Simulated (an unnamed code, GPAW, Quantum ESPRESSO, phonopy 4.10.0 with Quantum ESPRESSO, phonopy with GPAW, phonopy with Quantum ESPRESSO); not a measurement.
**NaSnH3 (Pm-3m): frozen phonons in the unit cell**

Wanted: relaxed cell and Γ modes of NaSnH3 (Pm-3m), from more than one program.

Main program and level: Quantum ESPRESSO 7.5; DFT LDA, scalar-relativistic, plane waves, JTH PAW pseudopotentials (first level).

The structure was built from a prototype and need not be the compound's stable phase.

## (1) The structure

Symmetry: Pm-3m, No. 221, cubic system. The conventional cell has a = 4.802 Å, b = 4.802 Å, c = 4.802 Å, α = 90.00°, β = 90.00°, γ = 90.00°. Nearest to Na lie 12 H at 3.40 Å. Sn has 6 H at 2.40 Å nearest. Nearest to H lie 2 Sn at 2.40 Å. Farther neighbours are not listed.

Structure file:

```cif
data_structure
_symmetry_space_group_name_H-M 'Pm-3m'
_symmetry_Int_Tables_number 221
_cell_length_a 4.8020
_cell_length_b 4.8020
_cell_length_c 4.8020
_cell_angle_alpha 90.000
_cell_angle_beta 90.000
_cell_angle_gamma 90.000
_cell_volume 110.73
loop_
_atom_site_label
_atom_site_type_symbol
_atom_site_symmetry_multiplicity
_atom_site_Wyckoff_symbol
_atom_site_fract_x
_atom_site_fract_y
_atom_site_fract_z
_atom_site_occupancy
Na1 Na 1 a 0.00000 0.00000 0.00000 1
Sn1 Sn 1 b 0.50000 0.50000 0.50000 1
H1 H 3 c 0.50000 0.50000 0.00000 1
```

## (2) A first look

A cheap run with smearing and empty bands tells whether the crystal has a gap, which sets the smearing width and the k meshes later on.

This step: DFT LDA, scalar-relativistic, plane waves, PAW; PAW set soft_1 (unnamed code).

input.yaml

```yaml
crystal:
  lattice:
    - [4.802, 0.0, 0.0]
    - [0.0, 4.802, 0.0]
    - [0.0, 0.0, 4.802]
  atoms:
    - { symbol: Na, position: [0.0, 0.0, 0.0] }
    - { symbol: Sn, position: [0.5, 0.5, 0.5] }
    - { symbol: H, position: [0.5, 0.5, 0.0] }
    - { symbol: H, position: [0.5, 0.0, 0.5] }
    - { symbol: H, position: [0.0, 0.5, 0.5] }
kpoints:
  mp_grid: { grid: [4, 4, 4] }
hamiltonian:
  xc: lda
  pseudopotentials: { kind: paw, paw: { folder: soft_1 }, xc_functional: pbe }
scf:
  occupations: { method: gaussian, width: 0.1 }
output:
  forces: true
  stress: true
  eigenvalues: true
```

Launch:

```console
> dft run input.yaml --threads 4 --pin off --max-ram 9216MiB --backend cpu --events-out ev --progress --plain --runs-dir out
```

Numbers of over 12 decimals in the logs are rounded to 6 here.

Log:

```text
Engine: dft, x86_64-unknown-linux-gnu
Pseudopotentials: kind: paw
Pseudopotential: Na, paw, valence charge 9, recommended cutoff 420 eV (normal), soft_1/Na.paw
Pseudopotential: Sn, paw, valence charge 14, recommended cutoff 420 eV (normal), soft_1/Sn.paw
Pseudopotential: H, paw, valence charge 1, recommended cutoff 420 eV (normal), soft_1/H.paw
Functional definition: SPW92
  exchange = slater_x
  correlation = pw_c
Crystal: 5 atoms, lattice volume = 110.730 Å³
Basis set: ecut = 420 eV, 2109 PW (Γ)
Bands: 18, of which v1, the nominal top of the filled ones, is band 13 counted from 1 (12 counted from 0)
Symmetry: 48 space group operations
Space group: Pm-3m (ITA 221), of the structure as read, at distance tolerance 4.8e-5 Å
k-points: 10 of 64
Non-local potential: Na, projectors of the file, l = 0: 3, l = 1: 2, l = 2: 1
Non-local potential: Sn, projectors of the file, l = 0: 2, l = 1: 2, l = 2: 2, l = 3: 1
[...]
--- Forces (eV/Å), atoms counted from 1 ---
  atom   1  Na    -0.00000000     0.00000000    -0.00000000
  atom   2  Sn     0.00000000    -0.00000000    -0.00000000
  atom   3  H      0.00000000     0.00000000     0.00000000
  atom   4  H     -0.00000000    -0.00000000    -0.00000000
  atom   5  H      0.00000000     0.00000000    -0.00000000
  max |Σ_I F_I| component: 1.20e-29 eV/Å
--- Stress (GPa, compression-positive) ---
       -5.886329       0.000000       0.000000
        0.000000      -5.886329       0.000000
        0.000000       0.000000      -5.886329
  P = ⅓ Tr σ = -5.8863 GPa (-58.863 kbar)
--- Band table (eV; the first three rows and the last of 10) ---
  k-point 0: bands = [... 9 lower, -6.2273, 0.3823, 0.3823, 2.1184, 2.2923, 2.2923, 2.2923, 6.2335, ... 1 higher]
  k-point 1: bands = [... 9 lower, -5.9990, -1.1751, 0.4513, 1.8112, 2.4769, 2.4769, 5.0713, 5.3379, ... 1 higher]
  k-point 2: bands = [... 9 lower, -5.7020, -2.2191, 0.5246, 2.2012, 2.6976, 2.6976, 4.2076, 6.9584, ... 1 higher]
  k-point 9: bands = [... 9 lower, -4.4617, -1.6913, -1.6913, -1.6913, 4.1418, 4.1418, 4.1418, 4.9295, ... 1 higher]
[key lines of the parts left out:]
SCF converged after 8 iterations
Free energy (F): -7390.759606 eV
Fermi energy:    2.247744 eV
```

It took 2.3 s on 4 threads of Intel Xeon at 2.50GHz (Skylake/Cascade Lake), shared host; peak memory 0.34 GiB.

Worked out from the results:

* pressure: -5.886 GPa
* volume per atom: 22.15 Å³
* gap on the k-mesh: 0.09112 eV

A gap of 0.091 eV on this mesh is too small to trust, so smearing is kept; the start stands at -5.9 GPa.

## (3) Relaxing the cell, Quantum ESPRESSO LDA

A level has its own equilibrium cell, which is sought here; levels that aren't relaxed below take the first one's cell. Plane waves with JTH PAW potentials: the basis doesn't move with the atoms and converges with the cutoff.

This step: DFT LDA, scalar-relativistic, plane waves, JTH PAW pseudopotentials (Quantum ESPRESSO 7.5).

relax.py

```python
import os
import numpy as np
from ase.io import read, write
from ase.calculators.espresso import Espresso, EspressoProfile
from ase.constraints import FixSymmetry
from ase.optimize import BFGS
from ase.filters import FrechetCellFilter

def calculator(label):
    return Espresso(profile=EspressoProfile(command='mpirun -n 4 pw.x -nk 4', pseudo_dir=os.path.abspath('pseudo')), directory=label,
                    pseudopotentials={'Na': 'Na.upf', 'Sn': 'Sn.upf', 'H': 'H.upf'}, kpts=(6, 6, 6),
                    input_data=dict(ecutwfc=68.0, ecutrho=340.0, occupations='smearing', smearing='fd', degauss=0.00735, conv_thr=1e-10,
                                    mixing_beta=0.7, electron_maxstep=200, tprnfor=True, tstress=True))

atoms = read('POSCAR')
atoms.set_constraint(FixSymmetry(atoms, symprec=1e-3))
atoms.calc = calculator('relax')
opt = BFGS(FrechetCellFilter(atoms), trajectory='relax.traj')
if not opt.run(fmax=0.002, steps=80):
    raise RuntimeError('relaxation not converged')
print('cell', atoms.cell.cellpar().round(4), 'volume per atom', round(atoms.get_volume() / len(atoms), 4))
```

POSCAR

```
Na Sn H 
 1.0000000000000000
     4.8019999999999996    0.0000000000000000    0.0000000000000000
     0.0000000000000000    4.8019999999999996    0.0000000000000000
     0.0000000000000000    0.0000000000000000    4.8019999999999996
 Na  Sn  H  
   1   1   3
Direct
  0.0000000000000000  0.0000000000000000  0.0000000000000000
  0.5000000000000000  0.5000000000000000  0.5000000000000000
  0.5000000000000000  0.5000000000000000  0.0000000000000000
  0.5000000000000000  0.0000000000000000  0.5000000000000000
  0.0000000000000000  0.5000000000000000  0.5000000000000000
```

Launch:

```console
> python relax.py
```

Log:

```text
[clock times left out]
Step          Energy          fmax
BFGS:    0    -7379.806475        0.893152
BFGS:    1    -7379.840351        0.883334
BFGS:    2    -7380.318025        0.707744
BFGS:    3    -7380.674754        0.475348
BFGS:    4    -7380.871083        0.176581
BFGS:    5    -7380.898044        0.020655
BFGS:    6    -7380.898536        0.000674
cell [ 4.1592  4.1592  4.1592 90.     90.     90.    ] volume per atom 14.3896
```

Step by step:

```tsv
step	energy less that of the first step (eV)	volume (Å³)
1	0.0000	110.73
2	-0.0339	109.89
3	-0.5115	97.46
4	-0.8683	86.44
5	-1.0646	76.66
6	-1.0916	71.42
7	-1.0921	71.95
```

```tsv
cell as run	before	after	change
a (Å)	4.802	4.159	-13.4 %
b (Å)	4.802	4.159	-13.4 %
c (Å)	4.802	4.159	-13.4 %
volume (Å³/atom)	22.15	14.39	-35.0 %
```

Final coordinates:

```cif
data_structure
_symmetry_space_group_name_H-M 'P 1'
_symmetry_Int_Tables_number 1
_cell_length_a 4.1592
_cell_length_b 4.1592
_cell_length_c 4.1592
_cell_angle_alpha 90.000
_cell_angle_beta 90.000
_cell_angle_gamma 90.000
_cell_volume 71.95
loop_
_atom_site_label
_atom_site_type_symbol
_atom_site_fract_x
_atom_site_fract_y
_atom_site_fract_z
_atom_site_occupancy
Na1 Na 0.00000 0.00000 0.00000 1
Sn2 Sn 0.50000 0.50000 0.50000 1
H3 H 0.50000 0.50000 0.00000 1
H4 H 0.50000 0.00000 0.50000 1
H5 H 0.00000 0.50000 0.50000 1
```

Numbers from this step:

- volume per atom: 14.39 Å³

The cutoff is raised for this step, since the stress converges more slowly than the forces and a low one would shrink the cell.

## (4) Displaced cells, Quantum ESPRESSO LDA (own cell)

At the zone centre all cells move alike, so single atoms of the unit cell are moved, by 0.02 Å along the few directions that symmetry leaves unlike.

forces.py

```python
import os
import numpy as np
from ase.io import read, write
from ase.calculators.espresso import Espresso, EspressoProfile
from glob import glob

def calculator(label):
    return Espresso(profile=EspressoProfile(command='mpirun -n 4 pw.x -nk 4', pseudo_dir=os.path.abspath('pseudo')), directory=label,
                    pseudopotentials={'Na': 'Na.upf', 'Sn': 'Sn.upf', 'H': 'H.upf'}, kpts=(6, 6, 6),
                    input_data=dict(ecutwfc=50.0, ecutrho=250.0, occupations='smearing', smearing='fd', degauss=0.00735, conv_thr=1e-10,
                                    mixing_beta=0.7, electron_maxstep=200, tprnfor=True, tstress=False))

forces = []
for name in sorted(glob('POSCAR-*')):
    atoms = read(name, format='vasp')
    atoms.calc = calculator(name.replace('POSCAR', 'disp'))
    forces.append(atoms.get_forces())
    print(name, 'energy', round(atoms.get_potential_energy(), 6), 'eV  largest force', round(float(abs(forces[-1]).max()), 5), 'eV/A', flush=True)
np.save('forces.npy', np.array(forces))
```

POSCAR

```
Na Sn H 
 1.0000000000000000
     4.1591679999999984    0.0000000000000000    0.0000000000000000
     0.0000000000000000    4.1591679999999984    0.0000000000000000
     0.0000000000000000    0.0000000000000000    4.1591679999999984
 Na  Sn  H  
   1   1   3
Direct
  0.0000000000000000  0.0000000000000000  0.0000000000000000
  0.5000000000000000  0.5000000000000000  0.5000000000000000
  0.5000000000000000  0.5000000000000000  0.0000000000000000
  0.5000000000000000  0.0000000000000000  0.5000000000000000
  0.0000000000000000  0.5000000000000000  0.5000000000000000
```

displace.py

```python
import phonopy
from phonopy.interface.calculator import read_crystal_structure, write_supercells_with_displacements

cell, info = read_crystal_structure('POSCAR', interface_mode='vasp')
ph = phonopy.Phonopy(cell, supercell_matrix=[1, 1, 1], primitive_matrix='P')
ph.generate_displacements(distance=0.02)
write_supercells_with_displacements('vasp', ph.supercell, ph.supercells_with_displacements)
ph.save('phonopy_disp.yaml')
print(len(ph.supercells_with_displacements), 'displaced supercells of', len(ph.supercell), 'atoms')
```

Launch:

```console
> python displace.py
> python forces.py
```

Log:

```text
POSCAR-001 energy -7380.82412 eV  largest force 0.01295 eV/A
POSCAR-002 energy -7380.824142 eV  largest force 0.05057 eV/A
POSCAR-003 energy -7380.82431 eV  largest force 0.03627 eV/A
```

The largest force components lie between 0.013 and 0.051 eV/Å. The forces are taken at 50 Ry, well under the cutoff of the relaxation, so they carry a larger basis error.

## (5) Force constants by phonopy, Quantum ESPRESSO LDA (own cell)

Forces over shifts give the constants, symmetry fills in the rest, and the drift of the forces is removed so that the acoustic modes vanish at Γ.

phonons.py

```python
import numpy as np
import phonopy

ph = phonopy.load('phonopy_disp.yaml', produce_fc=False, is_nac=False)
f = np.load('forces.npy')
ph.forces = f - f.mean(axis=1, keepdims=True)
ph.produce_force_constants()
ph.symmetrize_force_constants()
ph.run_qpoints([[0, 0, 0]])
print('THz', np.round(ph.qpoints.frequencies[0], 3))
ph.set_irreps([0, 0, 0], degeneracy_tolerance=0.05)
ph.show_irreps()
```

Launch:

```console
> python phonons.py
```

Log:

```text
THz [-24.831 -24.831 -24.831  -1.692  -1.692  -1.692  -0.     -0.     -0.
  11.35   11.35   11.35   13.168  13.168  13.168]

-------------------------------
  Irreducible representations
-------------------------------
q-point: [0. 0. 0.]
Point group: m-3m
Point group at q-point: m-3m

Original rotation matrices:

     1         2         3         4         5         6
 --------  --------  --------  --------  --------  --------
  1  0  0  -1  0  0   0 -1  0   0  1  0  -1  0  0   1  0  0
  0  1  0   0 -1  0   1  0  0  -1  0  0   0 -1  0   0  1  0
  0  0  1   0  0 -1   0  0  1   0  0 -1   0  0  1   0  0 -1

     7         8         9        10        11        12
 --------  --------  --------  --------  --------  --------
  0  1  0   0 -1  0   1  0  0  -1  0  0   0 -1  0   0  1  0
 -1  0  0   1  0  0   0 -1  0   0  1  0  -1  0  0   1  0  0
  0  0  1   0  0 -1   0  0 -1   0  0  1   0  0 -1   0  0  1

    13        14        15        16        17        18
 --------  --------  --------  --------  --------  --------
 -1  0  0   1  0  0   0  1  0   0 -1  0   0  0  1   0  0 -1
  0  1  0   0 -1  0   1  0  0  -1  0  0   1  0  0  -1  0  0
  0  0 -1   0  0  1   0  0 -1   0  0  1   0  1  0   0 -1  0

    19        20        21        22        23        24
 --------  --------  --------  --------  --------  --------
  0  0  1   0  0 -1   0  0  1   0  0 -1   0  0  1   0  0 -1
  0 -1  0   0  1  0  -1  0  0   1  0  0   0  1  0   0 -1  0
  1  0  0  -1  0  0   0 -1  0   0  1  0  -1  0  0   1  0  0

    25        26        27        28        29        30
 --------  --------  --------  --------  --------  --------
  0  0 -1   0  0  1   0  0 -1   0  0  1   0  0 -1   0  0  1
  1  0  0  -1  0  0   0 -1  0   0  1  0  -1  0  0   1  0  0
  0 -1  0   0  1  0  -1  0  0   1  0  0   0  1  0   0 -1  0

    31        32        33        34        35        36
 --------  --------  --------  --------  --------  --------
  0  0 -1   0  0  1   0  1  0   0 -1  0   1  0  0  -1  0  0
[...]
37        38        39        40        41        42
 --------  --------  --------  --------  --------  --------
[...]
43        44        45        46        47        48
 --------  --------  --------  --------  --------  --------
[...]
Transformation matrix:

 1.000  0.000  0.000
 0.000  1.000  0.000
 0.000  0.000  1.000

Rotation matrices after transformation matrix:

     E         i        C4        S4       C4^2       sgh
 --------  --------  --------  --------  --------  --------
[...]
C4        S4       C4^2       sgh       C2        sgd
 --------  --------  --------  --------  --------  --------
[...]
C4^2       sgh       C2        sgd       C3        S6
 --------  --------  --------  --------  --------  --------
[...]
C2        sgd       C3        S6        C4        S4
 --------  --------  --------  --------  --------  --------
[...]
C3        S6        C2        sgd       C3        S6
 --------  --------  --------  --------  --------  --------
[...]
C4        S4        C3        S6        C4        S4
 --------  --------  --------  --------  --------  --------
[...]
0  1  0   0 -1  0   0  0  1   0  0 -1   0  0  1   0  0 -1
  1  0  0  -1  0  0   1  0  0  -1  0  0   0 -1  0   0  1  0

    C3        S6        C2        sgd       C3        S6
 --------  --------  --------  --------  --------  --------
  0 -1  0   0  1  0  -1  0  0   1  0  0   0 -1  0   0  1  0
  0  0  1   0  0 -1   0  0  1   0  0 -1   0  0 -1   0  0  1
 -1  0  0   1  0  0   0  1  0   0 -1  0   1  0  0  -1  0  0

    C2        sgd       C3        S6        C4        S4
 --------  --------  --------  --------  --------  --------
 -1  0  0   1  0  0   0  1  0   0 -1  0   1  0  0  -1  0  0
  0  0 -1   0  0  1   0  0 -1   0  0  1   0  0 -1   0  0  1
  0 -1  0   0  1  0  -1  0  0   1  0  0   0  1  0   0 -1  0

Character table:

  1 ( -24.831): T1u
    ( 3,   0.0) ( 3, 180.0) ( 1,   0.0) ( 1, 180.0) ( 1, 180.0) ( 1,   0.0)
    ( 1,   0.0) ( 1, 180.0) ( 1, 180.0) ( 1,   0.0) ( 1, 180.0) ( 1,   0.0)
    ( 1, 180.0) ( 1,   0.0) ( 1, 180.0) ( 1,   0.0) ( 0,   0.0) ( 0,   0.0)
    ( 1, 180.0) ( 1,   0.0) ( 0,   0.0) ( 0,   0.0) ( 1,   0.0) ( 1, 180.0)
    ( 0,   0.0) ( 0,   0.0) ( 1, 180.0) ( 1,   0.0) ( 0,   0.0) ( 0,   0.0)
    ( 1,   0.0) ( 1, 180.0) ( 0,   0.0) ( 0,   0.0) ( 1,   0.0) ( 1, 180.0)
    ( 0,   0.0) ( 0,   0.0) ( 1, 180.0) ( 1,   0.0) ( 0,   0.0) ( 0,   0.0)
    ( 1, 180.0) ( 1,   0.0) ( 0,   0.0) ( 0,   0.0) ( 1,   0.0) ( 1, 180.0)

  4 (  -1.692): T1u
    ( 3,   0.0) ( 3, 180.0) ( 1,   0.0) ( 1, 180.0) ( 1, 180.0) ( 1,   0.0)
    ( 1,   0.0) ( 1, 180.0) ( 1, 180.0) ( 1,   0.0) ( 1, 180.0) ( 1,   0.0)
    ( 1, 180.0) ( 1,   0.0) ( 1, 180.0) ( 1,   0.0) ( 0,   0.0) ( 0,   0.0)
    ( 1, 180.0) ( 1,   0.0) ( 0,   0.0) ( 0,   0.0) ( 1,   0.0) ( 1, 180.0)
    ( 0,   0.0) ( 0,   0.0) ( 1, 180.0) ( 1,   0.0) ( 0,   0.0) ( 0,   0.0)
    ( 1,   0.0) ( 1, 180.0) ( 0,   0.0) ( 0,   0.0) ( 1,   0.0) ( 1, 180.0)
    ( 0,   0.0) ( 0,   0.0) ( 1, 180.0) ( 1,   0.0) ( 0,   0.0) ( 0,   0.0)
    ( 1, 180.0) ( 1,   0.0) ( 0,   0.0) ( 0,   0.0) ( 1,   0.0) ( 1, 180.0)

  7 (  -0.000): T1u
[...]
10 (  11.350): T2u
[...]
13 (  13.168): T1u
    ( 3,   0.0) ( 3, 180.0) ( 1,   0.0) ( 1, 180.0) ( 1, 180.0) ( 1,   0.0)
    ( 1,   0.0) ( 1, 180.0) ( 1, 180.0) ( 1,   0.0) ( 1, 180.0) ( 1,   0.0)
    ( 1, 180.0) ( 1,   0.0) ( 1, 180.0) ( 1,   0.0) ( 0,   0.0) ( 0,   0.0)
    ( 1, 180.0) ( 1,   0.0) ( 0,   0.0) ( 0,   0.0) ( 1,   0.0) ( 1, 180.0)
    ( 0,   0.0) ( 0,   0.0) ( 1, 180.0) ( 1,   0.0) ( 0,   0.0) ( 0,   0.0)
    ( 1,   0.0) ( 1, 180.0) ( 0,   0.0) ( 0,   0.0) ( 1,   0.0) ( 1, 180.0)
    ( 0,   0.0) ( 0,   0.0) ( 1, 180.0) ( 1,   0.0) ( 0,   0.0) ( 0,   0.0)
    ( 1, 180.0) ( 1,   0.0) ( 0,   0.0) ( 0,   0.0) ( 1,   0.0) ( 1, 180.0)
```

Worked out from the results:

| Quantity | Value |
| --- | --- |
| highest optical zone-centre mode (no LO-TO term) | 439.2 cm⁻¹ |
| lowest optical zone-centre mode | -828.3 cm⁻¹ |

No LO-TO term; unit eigenvectors of the mass-weighted matrix. The modes at Γ (shares of kinetic energy by element, %) (negative means imaginary):

```tsv
mode	frequency (cm⁻¹)	symmetry	Na %	Sn %	H %
1	-828.3	T1u	0	1	99
2	-828.3	T1u	0	1	99
3	-828.3	T1u	0	1	99
4	-56.4	T1u	83	14	3
5	-56.4	T1u	83	14	3
6	-56.4	T1u	83	14	3
7	0.0	T1u	16	82	2
8	0.0	T1u	16	82	2
9	0.0	T1u	16	82	2
10	378.6	T2u	0	0	100
11	378.6	T2u	0	0	100
12	378.6	T2u	0	0	100
13	439.2	T1u	1	3	96
14	439.2	T1u	1	3	96
15	439.2	T1u	1	3	96
```

Displacements in mode 2 (-828.3 cm⁻¹), the largest set to 1:
```
Na1  0.00  0.00  0.00
Sn2  0.00  0.00 -0.01
H3   0.00  0.01  1.00
H4   0.00  0.31  0.02
H5   0.00  0.01  0.02
```

Displacements in mode 12 (378.6 cm⁻¹), the largest set to 1:
```
Na1  0.00  0.00  0.00
Sn2  0.00  0.00  0.00
H3  -0.10  0.12  0.00
H4   0.10  0.00 -1.00
H5   0.00 -0.12  1.00
```

The lowest optical mode at Γ is imaginary, 828i cm⁻¹.

## (6) The level's own cell, GPAW LDA

A level has its own equilibrium cell, which is sought here; levels that aren't relaxed below take the first one's cell. Plane waves don't move with the atoms and converge with the cutoff; the PAW setups add fixed atomic parts.

This step: DFT LDA, scalar-relativistic, plane waves, GPAW PAW setups (GPAW 26.7.0).

relax.py

```python
import os
import numpy as np
from ase.io import read, write
from gpaw import GPAW, PW, FermiDirac
from ase.constraints import FixSymmetry
from ase.optimize import BFGS
from ase.filters import FrechetCellFilter

def calculator(label):
    return GPAW(mode=PW(850), xc='LDA', kpts={'size': (8, 8, 8), 'gamma': True}, occupations=FermiDirac(0.1),
                convergence={'forces': 1e-4, 'density': 1e-7}, maxiter=200, txt=label + '.txt')

atoms = read('POSCAR')
atoms.set_constraint(FixSymmetry(atoms, symprec=1e-3))
atoms.calc = calculator('relax')
opt = BFGS(FrechetCellFilter(atoms), trajectory='relax.traj')
if not opt.run(fmax=0.002, steps=80):
    raise RuntimeError('relaxation not converged')
print('cell', atoms.cell.cellpar().round(4), 'volume per atom', round(atoms.get_volume() / len(atoms), 4))
```

POSCAR is that of step 4.

Launch:

```console
> mpirun -n 4 gpaw python relax.py
```

Log:

```text
[clock times left out]
Step          Energy          fmax
BFGS:    0      -15.761340        0.025466
BFGS:    1      -15.761367        0.024831
BFGS:    2      -15.761861        0.000142
cell [ 4.147  4.147  4.147 90.    90.    90.   ] volume per atom 14.2642
cell [ 4.147  4.147  4.147 90.    90.    90.   ] volume per atom 14.2642
cell [ 4.147  4.147  4.147 90.    90.    90.   ] volume per atom 14.2642
cell [ 4.147  4.147  4.147 90.    90.    90.   ] volume per atom 14.2642
```

Step by step:

```tsv
step	energy less that of the first step (eV)	volume (Å³)
1	0.0000	71.95
2	0.0000	71.93
3	-0.0005	71.32
```

```tsv
conventional cell, symmetrised	before	after	change
a (Å)	4.159	4.147	-0.3 %
b (Å)	4.159	4.147	-0.3 %
c (Å)	4.159	4.147	-0.3 %
volume (Å³/atom)	14.39	14.26	-0.9 %
```

Final coordinates:

```xyz
5
Lattice="4.1470 0.0000 0.0000 0.0000 4.1470 0.0000 0.0000 0.0000 4.1470" Properties=species:S:1:pos:R:3 pbc="T T T"
Na    0.0000    0.0000    0.0000
Sn    2.0735    2.0735    2.0735
H     2.0735    2.0735    0.0000
H     2.0735    0.0000    2.0735
H     0.0000    2.0735    2.0735
```

Worked out from the results:

```yaml
volume_per_atom: 14.26 Å³
```

Its volume is 0.9 % below that of the first level. The cutoff is raised for this step, since the stress converges more slowly than the forces and a low one would shrink the cell.

[end of part 1 of 2]

[Host names and launcher messages were left out of these logs when they were recorded.]

[Logs are printed without paths, hosts, clocks, repeated set-up lines and the standing remarks that a program may print on its own settings, such as how far it seeks lower states.]

[Hosts, paths, dates, database ids (printed as entryN), source tags and the programs' standing remarks are cut or masked in the printed files.]
